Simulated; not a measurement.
## Pd/LiH/Pd: point defects in the barrier

The clean Pd/LiH/Pd junction against two with a defect, one in every cell. Both electrodes are Pd fcc(001) sqrt2 x sqrt2; the barrier is LiH rock salt(001) sqrt2 x sqrt2 (non-polar). In the first transport cell, after relaxation, the nearest pair of electrode and barrier is Pd–Li at 2.82 Å, along the normal, at the lower face and Pd–Li at 2.82 Å, along the normal, at the upper one. The defect repeats every 4.0 Å in its plane, so the defects form a dense ordered sheet. All share a net of side 4.01 Å, which strains the lower electrode by +1.8 % and the barrier by +0.0 %, against typed lattice constants near PBE's. The first steps treat the bulk electrodes alone.

Main program and level: unnamed code; PBE DFT, plane waves, PAW files, in the first sound run; inputs show where later runs differ.

Most raw output is cut from this account.

### 1. Starting point

The structure is tetragonal, space group I4/mmm (No. 139). The conventional cell has a = 2.835 Å, b = 2.835 Å, c = 3.891 Å, α = 90.00°, β = 90.00°, γ = 90.00°. Nearest to Pd lie 12 Pd at 2.79 to 2.84 Å.

As a file:

```cif
data_structure
_symmetry_space_group_name_H-M 'I4/mmm'
_symmetry_Int_Tables_number 139
_cell_length_a 2.8355
_cell_length_b 2.8355
_cell_length_c 3.8910
_cell_angle_alpha 90.000
_cell_angle_beta 90.000
_cell_angle_gamma 90.000
_cell_volume 31.28
loop_
_atom_site_label
_atom_site_type_symbol
_atom_site_symmetry_multiplicity
_atom_site_Wyckoff_symbol
_atom_site_fract_x
_atom_site_fract_y
_atom_site_fract_z
_atom_site_occupancy
Pd1 Pd 2 a 0.00000 0.00000 0.00000 1
```

### 2. Layer spacing of the electrode

The electrode is held to the junction's net and relaxed along the normal; its spacing is used for the ideal lead layers.

The input, input.yaml:

```yaml
crystal:
  lattice:
    - [4.01, 0.0, 0.0]
    - [0.0, 4.01, 0.0]
    - [0.0, 0.0, 3.891]
  atoms:
    - { symbol: Pd, position: [0.0, 0.0, 0.0] }
    - { symbol: Pd, position: [0.5, 0.5, 0.0] }
    - { symbol: Pd, position: [0.5, 0.0, 0.5] }
    - { symbol: Pd, position: [0.0, 0.5, 0.5] }
kpoints:
  mp_grid: { grid: [8, 8, 8] }
scf:
  occupations: { method: fermi_dirac, width: 0.1 }
  max_iter: 150
hamiltonian:
  xc: pbe
relax:
  f_tol: 0.01
  max_steps: 40
  cell: { fix: [a, b, angles] }
```

Started as:

```console
$ dft run input.yaml --threads 8 --pin off --max-ram 40960MiB --backend cuda --events-out ev --progress --plain --runs-dir out --max-vram 78GiB
```

The job ended after 2.5 s (1 × NVIDIA GB200 with 8 threads of Arm Neoverse V2, shared host; peak memory 1.1 GiB; 4.2 s of CPU time).

The steps of the relaxation:

```
step  energy less that of the first step (eV)  largest force component (eV/Å)  pressure (GPa)  volume (Å³)
   1                                   0.0000                          0.0000           -2.85        62.57
   2                                  -0.0042                          0.0000           -0.74        61.74
   3                                  -0.0044                          0.0000           -1.19        61.91
  4*                                  -0.0041                          0.0000           -1.18        61.91
```

Relaxation steps marked * repeat the geometry before them on a plane-wave basis chosen anew for their cell, so energy and pressure can jump there.

The run keeps the 64 symmetry operations that it works with, so distortions that break them were not tested.

```
     cell as run  before  after  change
           a (Å)   4.010  4.010  +0.0 %
           b (Å)   4.010  4.010  +0.0 %
           c (Å)   3.891  3.850  -1.1 %
volume (Å³/atom)   15.64  15.48  -1.1 %
```

This step gave:

```yaml
free_energy: -27891.5318 eV
fermi_energy: 18.61 eV
pressure: -1.183 GPa
```

The cell shrank by 1.1 % in volume.

### 3. Relaxing the interfaces, 32 atoms

System of this step: Pd/LiH/Pd. The cell holds 32 atoms: 16 Pd, 8 H and 8 Li. Its edges and angles: a = 4.010 Å, b = 4.010 Å, c = 39.128 Å, α = 90.0°, β = 90.0°, γ = 90.0°. Vacuum lies along c.

The starting distances are typed guesses, too rough for a quantity that is exponential in distance. A short slab in vacuum serves: only the barrier and the layers next to it are taken over, and later cells can add or drop layers in the barrier's middle. The dipole correction removes the field that unlike faces would set up across the vacuum.

The input, input.yaml:

```yaml
crystal:
  lattice:
    - [4.01, 0.0, 0.0]
    - [0.0, 4.01, 0.0]
    - [0.0, 0.0, 39.128]
  atoms:
    - { symbol: Pd, position: [0.5, 0.0, 0.2044571662] }
    - { symbol: Pd, position: [0.0, 0.5, 0.2044571662] }
    - { symbol: Pd, position: [0.0, 0.0, 0.2541785933] }
    - { symbol: Pd, position: [0.5, 0.5, 0.2541785933] }
    - { symbol: Pd, position: [0.5, 0.0, 0.3039000204] }
    - { symbol: Pd, position: [0.0, 0.5, 0.3039000204] }
    - { symbol: Pd, position: [0.0, 0.0, 0.3536214476] }
    - { symbol: Pd, position: [0.5, 0.5, 0.3536214476] }
[... 20 atom lines left out ...]
    - { symbol: Pd, position: [0.5, 0.0, 0.7458214067] }
    - { symbol: Pd, position: [0.0, 0.5, 0.7458214067] }
    - { symbol: Pd, position: [0.0, 0.0, 0.7955428338] }
    - { symbol: Pd, position: [0.5, 0.5, 0.7955428338] }
kpoints:
  mp_grid: { grid: [6, 6, 1] }
scf:
  occupations: { method: fermi_dirac, width: 0.1 }
  max_iter: 150
hamiltonian:
  xc: pbe
efield:
  axis: 3
  dipole_correction: true
relax:
  f_tol: 0.04
  max_steps: 60
output:
  forces: true
```

The job ended after 3.1 s (1 × NVIDIA GB200 with 8 threads; peak memory 1.2 GiB).

The steps of the relaxation:

| step | energy less that of the first step (eV) | largest force component (eV/Å) |
| --- | --- | --- |
| 1 | 0.0000 | 0.2691 |
| 2 | -0.0622 | 0.1575 |
| 3 | -0.0817 | 0.0158 |

Forces are held to the 16 operations that the run works with; a distortion that breaks them can't arise in this run.

The atoms that moved most (Å):

```csv
atom,dx,dy,dz,length
Pd31,0.000,0.000,-0.077,0.077
Pd32,0.000,0.000,-0.077,0.077
Pd1,0.000,0.000,0.077,0.077
Pd2,0.000,0.000,0.077,0.077
Pd7,0.000,0.000,-0.070,0.070
Pd8,0.000,0.000,-0.070,0.070
Pd25,0.000,0.000,0.070,0.070
Pd26,0.000,0.000,0.070,0.070
```

Final coordinates:

```cif
data_structure
_symmetry_space_group_name_H-M 'P 1'
_symmetry_Int_Tables_number 1
_cell_length_a 4.0100
_cell_length_b 4.0100
_cell_length_c 39.1280
_cell_angle_alpha 90.000
_cell_angle_beta 90.000
_cell_angle_gamma 90.000
_cell_volume 629.18
loop_
_atom_site_label
_atom_site_type_symbol
_atom_site_fract_x
_atom_site_fract_y
_atom_site_fract_z
_atom_site_occupancy
Pd1 Pd 0.50000 0.00000 0.20644 1
Pd2 Pd 0.00000 0.50000 0.20644 1
Pd3 Pd 0.00000 0.00000 0.25471 1
Pd4 Pd 0.50000 0.50000 0.25471 1
Pd5 Pd 0.50000 0.00000 0.30334 1
Pd6 Pd 0.00000 0.50000 0.30334 1
Pd7 Pd 0.00000 0.00000 0.35184 1
Pd8 Pd 0.50000 0.50000 0.35184 1
H9 H 0.50000 0.00000 0.42408 1
H10 H 0.00000 0.50000 0.42408 1
Li11 Li 0.00000 0.00000 0.42403 1
Li12 Li 0.50000 0.50000 0.42403 1
H13 H 0.00000 0.00000 0.47473 1
H14 H 0.50000 0.50000 0.47473 1
Li15 Li 0.50000 0.00000 0.47444 1
Li16 Li 0.00000 0.50000 0.47444 1
H17 H 0.50000 0.00000 0.52527 1
H18 H 0.00000 0.50000 0.52527 1
Li19 Li 0.00000 0.00000 0.52556 1
Li20 Li 0.50000 0.50000 0.52556 1
H21 H 0.00000 0.00000 0.57592 1
H22 H 0.50000 0.50000 0.57592 1
Li23 Li 0.50000 0.00000 0.57597 1
Li24 Li 0.00000 0.50000 0.57597 1
Pd25 Pd 0.50000 0.00000 0.64816 1
Pd26 Pd 0.00000 0.50000 0.64816 1
Pd27 Pd 0.00000 0.00000 0.69666 1
Pd28 Pd 0.50000 0.50000 0.69666 1
Pd29 Pd 0.50000 0.00000 0.74529 1
Pd30 Pd 0.00000 0.50000 0.74529 1
Pd31 Pd 0.00000 0.00000 0.79356 1
Pd32 Pd 0.50000 0.50000 0.79356 1
```

This step gave:

```yaml
free_energy: -113330.9384 eV
fermi_energy: 5.517 eV
work_function_upper_face: 5.065 eV
work_function_lower_face: 5.066 eV
dipole_moment: 3.49e-5 e·Å
dipole_field: 1.00e-5 V/Å
```

The largest force component on a free atom ends at 0.016 eV/Å. The work functions of the outer faces are 5.07 and 5.07 eV.

### 4. The open system: T(E), inserted clean, gap between the electrodes 11.59 Å

This step: PBE DFT, plane waves, PAW files; ballistic transmission by layer matching between semi-infinite leads.

System of this step: Pd/LiH/Pd. The cell holds 60 atoms: 44 Pd, 8 H and 8 Li. Cell: a = 4.010 Å, b = 4.010 Å, c = 64.039 Å, α = 90.0°, β = 90.0°, γ = 90.0°. Regions: left electrode, 22 atoms (22 Pd); barrier, 16 atoms (8 H and 8 Li); right electrode, 22 atoms (22 Pd). Vacuum lies along c.

The relaxed core is set between ideal electrode layers (this cell holds 4 atomic planes between the electrodes; where that differs from the relaxed slab, whole periods were copied in or cut out without a new relaxation), which the solver continues as semi-infinite leads. A wide energy window on a coarse mesh (8×8) shows where the Fermi level lies against the barrier's bands; the projected density of states shows how far the metals' states reach in.

The input, input.yaml:

```yaml
crystal:
  lattice:
    - [4.01, 0.0, 0.0]
    - [0.0, 4.01, 0.0]
    - [0.0, 0.0, 64.0393590777]
  atoms:
    - { symbol: Pd, position: [0.0, 0.0, 0.1093077773] }
    - { symbol: Pd, position: [0.5, 0.5, 0.1093077773] }
    - { symbol: Pd, position: [0.5, 0.0, 0.1393669186] }
    - { symbol: Pd, position: [0.0, 0.5, 0.1393669186] }
    - { symbol: Pd, position: [0.0, 0.0, 0.16942606] }
    - { symbol: Pd, position: [0.5, 0.5, 0.16942606] }
    - { symbol: Pd, position: [0.5, 0.0, 0.1994852013] }
    - { symbol: Pd, position: [0.0, 0.5, 0.1994852013] }
[... 48 atom lines left out ...]
    - { symbol: Pd, position: [0.0, 0.0, 0.8606330814] }
    - { symbol: Pd, position: [0.5, 0.5, 0.8606330814] }
    - { symbol: Pd, position: [0.5, 0.0, 0.8906922227] }
    - { symbol: Pd, position: [0.0, 0.5, 0.8906922227] }
kpoints:
  mp_grid: { grid: [8, 8, 1] }
scf:
  occupations: { method: fermi_dirac, width: 0.1 }
  max_iter: 150
hamiltonian:
  xc: pbe
output:
  transmission:
    kmesh: [8, 8]
    e_range: [-2.1, 2.1]
    de: 0.07
    leads: [[8, 10], [48, 50]]
  dos: { projected: true, e_range: [-6, 5], de: 0.05 }
  write_potential: true
  write_density: true
  volumetric_format: npy
```

Wall time 23 s (1 × NVIDIA GB200 with 8 threads); peak memory 5.1 GiB; 2.3 min of CPU time.

This step gave:

| Item | Value |
| --- | --- |
| free energy | -308571.5297 eV |
| Fermi energy | 11.36 eV |
| level to which the leads are filled | 0 eV from the Fermi level |
| transmission at the Fermi level (a spin, zone mean) | 0.1142 |
| channels of the lower lead | 3.016 |
| channels of the upper lead | 3.016 |
| potential step in the lower lead | 1.4 meV |
| potential step in the upper lead | 1.4 meV |

One spin. The transmission, zone mean by energy, zero at the Fermi level:

energy (eV), transmission, zone mean and a bar:
```
    -2.10      0.408 ###############
    -1.89      0.713 ############################
    -1.75      0.750 ##############################
    -1.68      0.541 #####################
    -1.47      0.455 #################
    -1.40      0.576 #######################
    -1.33      0.505 ####################
    -1.12      0.338 ############
    -0.98      0.497 ###################
    -0.91      0.420 ################
    -0.70      0.406 ###############
    -0.49      0.296 ###########
    -0.28      0.239 ########
    -0.07      0.129 ####
     0.00      0.114 ###
     0.07      0.105 ###
     0.28      0.073 #
     0.49      0.058 #
     0.70      0.050 
     0.91      0.046 
     1.12      0.045 
     1.33      0.045 
     1.47      0.046 
     1.68      0.050 
     1.89      0.054 
     2.10      0.060 #
```

One spin. The open channels, zone mean by energy, zero at the Fermi level:

```
energy (eV)  lower lead  upper lead
      -2.10         3.5         3.5
      -1.96        3.81        3.81
      -1.89        4.62        4.56
      -1.75        4.44        4.44
      -1.68        4.56        4.56
      -1.54        4.66        4.66
      -1.40        4.72        4.72
      -1.33        4.92        4.92
      -1.19        4.64        4.64
      -1.05        4.20        4.20
      -0.98         4.5        4.38
      -0.84        4.56        4.56
      -0.77        4.62        4.62
      -0.63        4.38        4.38
      -0.49        4.25        4.25
      -0.42        4.44        4.44
      -0.28        5.12        5.12
      -0.14         4.5         4.5
      -0.07        4.20        4.20
       0.00        3.02        3.02
       0.07        2.58        2.58
       0.14        2.27        2.27
       0.28        1.55        1.55
       0.42        1.27        1.27
       0.49        1.27        1.27
       0.63        1.33        1.33
       0.77        1.58        1.58
       0.84        1.58        1.58
       0.98        1.58        1.58
       1.05        1.45        1.45
       1.19        1.64        1.64
       1.33        1.64        1.64
       1.40        1.77        1.77
       1.54        1.77        1.77
       1.68        1.77        1.77
       1.75        1.77        1.77
       1.89        1.77        1.77
       1.96        1.77        1.77
       2.10        1.70        1.70
```

Transmission over k1 and k2. At 0.0000 eV from the Fermi level.

Values, 8 rows by 8 columns:
```
0.000 0.000 0.004 0.065 0.117 0.065 0.004 0.000
0.000 0.004 0.057 0.194 0.270 0.194 0.057 0.004
0.020 0.065 0.194 0.334 0.406 0.334 0.194 0.065
0.064 0.117 0.270 0.406 0.267 0.406 0.270 0.117
0.020 0.065 0.194 0.334 0.406 0.334 0.194 0.065
0.000 0.004 0.057 0.194 0.270 0.194 0.057 0.004
0.000 0.000 0.004 0.065 0.117 0.065 0.004 0.000
0.000 0.000 0.000 0.020 0.064 0.020 0.000 0.000
```
Columns: k1 (b1) from -0.5 to 0.375; rows upwards: k2 (b2) from -0.5 to 0.375.

Projected DOS an atom over height of the atomic layer and energy from the Fermi level. Layers: Pd2 Pd2 Pd2 Pd2 Pd2 Pd2 Pd2 Pd2 Pd2 Pd2 Pd2 Li2H2 Li2H2 Li2H2 Li2H2 Pd2 Pd2 Pd2 Pd2 Pd2 Pd2 Pd2 Pd2 Pd2 Pd2 Pd2; projections on atoms miss part of the total, and the computed bands can run out at the top of the range; a column is the mean of 2 neighbouring layers, the last of those left over.

Ten even steps from '_' (0.00 states/eV) to '@' (2.53 states/eV), each cell a mean:
```
__________________________
__________________________
__________________________
__________________________
__________________________
__________________________
__________________________
__________________________
__________________________
::::::::::..__..::::::::::
@@%%%%@@@@==__==@@@@%%%%@@
@@**********__**********@@
%%########++__++########%%
%%****##**++__++**##****%%
@@@@@@@@@@++..++@@@@@@@@@@
**########--__--########**
##********==__==********##
##******##--__--##******##
==@@%%%%@@..__..@@%%%%@@==
..------::______::------..
__________________________
__________________________
```
Columns: height of the atomic layer (Å) from 7.96 to 56.1 (not evenly spaced); rows upwards: energy from the Fermi level (eV) from -6 to 5.

At the Fermi level the transmission is 0.11, as a zone mean for one spin on this coarse mesh. At the Fermi level the layers of this cell's barrier hold from 0.011 to 0.063 states an eV and atom. In the worse lead the potential repeats within 1.4 meV, which the program lets pass.

### 5. Conductance, inserted clean, gap between the electrodes 11.59 Å

The conductance needs T(E) within ten thermal energies of the Fermi level, on steps under 1.5 kT, and a finer mesh (16×16), since the current can rest on few wavevectors.

input.yaml, as its differences from that of step 4:

```diff
@@ -75,9 +75,5 @@
   transmission:
-    kmesh: [8, 8]
-    e_range: [-2.1, 2.1]
-    de: 0.07
+    kmesh: [16, 16]
+    e_range: [-0.26, 0.27]
+    de: 0.0375
     leads: [[8, 10], [48, 50]]
-  dos: { projected: true, e_range: [-6, 5], de: 0.05 }
-  write_potential: true
-  write_density: true
-  volumetric_format: npy
```

It took 55 s on 1 × NVIDIA GB200 with 8 threads; peak memory 1.9 GiB.

This step gave:

```
transmission at the Fermi level (a spin, zone mean) : 0.1105
channels of the lower lead                          : 2.941
channels of the upper lead                          : 3.004
ballistic conductance of the lower lead             : 1.48e15 S/m²
ballistic conductance of the upper lead             : 1.49e15 S/m²
junction conductance                                : 5.51e13 S/m²
error estimates by source, in the log's order       : 1, 9, 2.9, 1.4, 7.5 %
resistance-area product beyond the leads            : 0.01748 Ω um²
```

One spin. Transmission, zone mean against energy, zero at the Fermi level:

```
energy (eV)  transmission, zone mean
     -0.260                    0.196
     -0.223                    0.172
     -0.185                    0.159
     -0.147                    0.156
     -0.110                    0.142
     -0.072                    0.131
     -0.035                    0.119
      0.003                    0.111
      0.040                    0.106
      0.077                    0.101
      0.115                   0.0917
      0.152                   0.0872
      0.190                   0.0825
      0.228                   0.0780
      0.265                   0.0742
```

One spin. Table of open channels, zone mean by energy, zero at the Fermi level:

```
energy (eV)  lower lead  upper lead
     -0.260        5.02        5.02
     -0.223        4.95        4.95
     -0.185        5.02        5.03
     -0.147        4.88        4.84
     -0.110        4.72        4.69
     -0.072        3.94        3.91
     -0.035        3.58        3.58
      0.003        2.94        3.00
      0.040        2.60        2.60
      0.077        2.46        2.46
      0.115        2.25        2.25
      0.152        2.21        2.21
      0.190        2.04        2.07
      0.228        1.85        1.85
      0.265        1.65        1.65
```

Transmission over k1 and k2. At 0.0025 eV from the Fermi level; zeros and values more than six decades under the largest are shown at that floor.

log10 of the mean of each cell; the least values stand at a floor. Values, 12 rows by 16 columns:
```
-6.4 -6.4 -4.4 -3.4 -2.8 -2.1 -1.4 -1.2 -1.1 -1.2 -1.4 -2.1 -2.8 -3.4 -4.4 -6.4
-6.4 -4.7 -3.1 -2.4 -1.8 -2.1 -1.0 -0.9 -0.8 -0.9 -1.0 -2.1 -1.8 -2.4 -3.1 -4.7
-6.4 -3.3 -2.5 -1.7 -1.3 -1.0 -0.8 -0.6 -0.6 -0.6 -0.8 -1.0 -1.3 -1.7 -2.5 -3.3
-2.2 -2.0 -1.6 -1.5 -0.9 -0.7 -0.6 -0.5 -0.4 -0.5 -0.6 -0.7 -0.9 -1.5 -1.6 -2.0
-1.5 -1.3 -1.1 -0.8 -0.7 -0.5 -0.4 -0.4 -0.5 -0.4 -0.4 -0.5 -0.7 -0.8 -1.1 -1.3
-1.2 -1.1 -1.0 -0.8 -0.6 -0.5 -0.4 -0.5 -0.6 -0.5 -0.4 -0.5 -0.6 -0.8 -1.0 -1.1
-1.4 -1.3 -1.0 -0.8 -0.6 -0.5 -0.4 -0.4 -0.5 -0.4 -0.4 -0.5 -0.6 -0.8 -1.0 -1.3
-2.0 -1.8 -1.4 -1.2 -0.8 -0.7 -0.5 -0.4 -0.4 -0.4 -0.5 -0.7 -0.8 -1.2 -1.4 -1.8
-3.7 -2.8 -2.1 -1.7 -1.1 -0.9 -0.7 -0.6 -0.5 -0.6 -0.7 -0.9 -1.1 -1.7 -2.1 -2.8
-6.4 -4.6 -3.0 -2.2 -1.7 -2.4 -1.0 -0.8 -0.8 -0.8 -1.0 -2.4 -1.7 -2.2 -3.0 -4.6
-6.4 -6.4 -4.1 -3.1 -2.6 -2.0 -1.3 -1.1 -1.0 -1.1 -1.3 -2.0 -2.6 -3.1 -4.1 -6.4
-6.4 -6.4 -6.4 -5.0 -3.8 -2.8 -1.6 -1.3 -1.2 -1.3 -1.6 -2.8 -3.8 -5.0 -6.4 -6.4
```
Columns: k1 (b1) from -0.5 to 0.438; rows upwards: k2 (b2) from -0.5 to 0.438.

G = 5.5e13 S/m² (1/G = 0.0181 Ω µm²). The largest error estimate is 9 %. In the worse lead the potential repeats within 1.4 meV, which the program lets pass. By hand, Landauer's formula with T at one energy: G = (e²/h) ΣT / A = 3.874e-5 S × 0.221 / 16.08 Å² = 5.3e13 S/m², with T summed over both spins. The printed value averages T over the Fermi window and is 1.0 times this.

[end of part 1 of 3]

[Logs are printed without paths, hosts, clocks, repeated set-up lines and the standing remarks that a program may print on its own settings, such as how far it seeks lower states.]

[Hosts, paths, dates, database ids (printed as entryN), source tags and the programs' standing remarks are cut or masked in the printed files.]
